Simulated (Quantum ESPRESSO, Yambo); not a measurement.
PtS2 (1T monolayer), treated twice.

The cell holds 3 atoms: 1 Pt and 2 S. Cell: a = 3.574 Å, b = 3.574 Å, c = 15.000 Å, α = 90.0°, β = 90.0°, γ = 120.0°. Vacuum lies along c.

```
Pt S
1.0
     3.57354    0.00000    0.00000
    -1.78677    3.09477    0.00000
     0.00000    0.00000   15.00000
Pt S
1 2
Direct
  0.00000 0.00000 0.50000
  0.33333 0.66667 0.58186
  0.66667 0.33333 0.41814
```

The structure was relaxed with PBE. The runs that relaxed it are not among those shown. Spin-orbit coupling is left out unless a run names it.

The first (Yambo, G0W0 on PBE, norm-conserving files, 6×6×1 mesh, 117 bands, screening to 129.3 eV, Godby-Needs plasmon pole) moved the gap on the mesh from 2.04 eV to 3.28 eV.

Q: What gap does the second give (Yambo, G0W0 on PBE, norm-conserving files, 6×6×1 mesh, 235 bands, screening to 163.3 eV, Godby-Needs plasmon pole)?

3.27 eV, that is −0.01 eV from the first. More bands and a higher cutoff deepen the correlation part, unequally for the two edges.

In the G0W0 run levels were corrected at 3 k points alone, so a gap called «on the mesh» is the least over those, and an edge elsewhere would be missed.

A denser mesh or path gives a starting gap of 1.77 eV: the GW mesh misses a band edge, so its gaps are not the fundamental one.

Measured cost of this study's runs, whether or not they are used above (PBE, PtS2, 3 atoms, cutoff 76 Ry), all on 4 MPI ranks of Arm Neoverse N1, shared host:

| program | run | k-mesh | bands | wall time |
| --- | --- | --- | --- | --- |
| Quantum ESPRESSO's pw.x | SCF | 12×12×1 | – | 41 s |
| Quantum ESPRESSO's pw.x | states at fixed density | 6×6×1 | 235 | 1.9 min |

Each time is that of one step. Some steps read the files of earlier runs, which need not all be listed here.

[Paths, hosts, dates, memory and timing lines, banners, echoed tables and standing remarks are left out of the program output.]

[Logs are printed without paths, hosts, clocks, repeated set-up lines and the standing remarks that a program may print on its own settings, such as how far it seeks lower states.]

[Runs of the session that timed out or met a known fault of the program may be left out.]

[Hosts, paths, dates, database ids (printed as entryN), source tags and the programs' standing remarks are cut or masked in the printed files.]

[This study's Quantum ESPRESSO runs used version 7.5.]
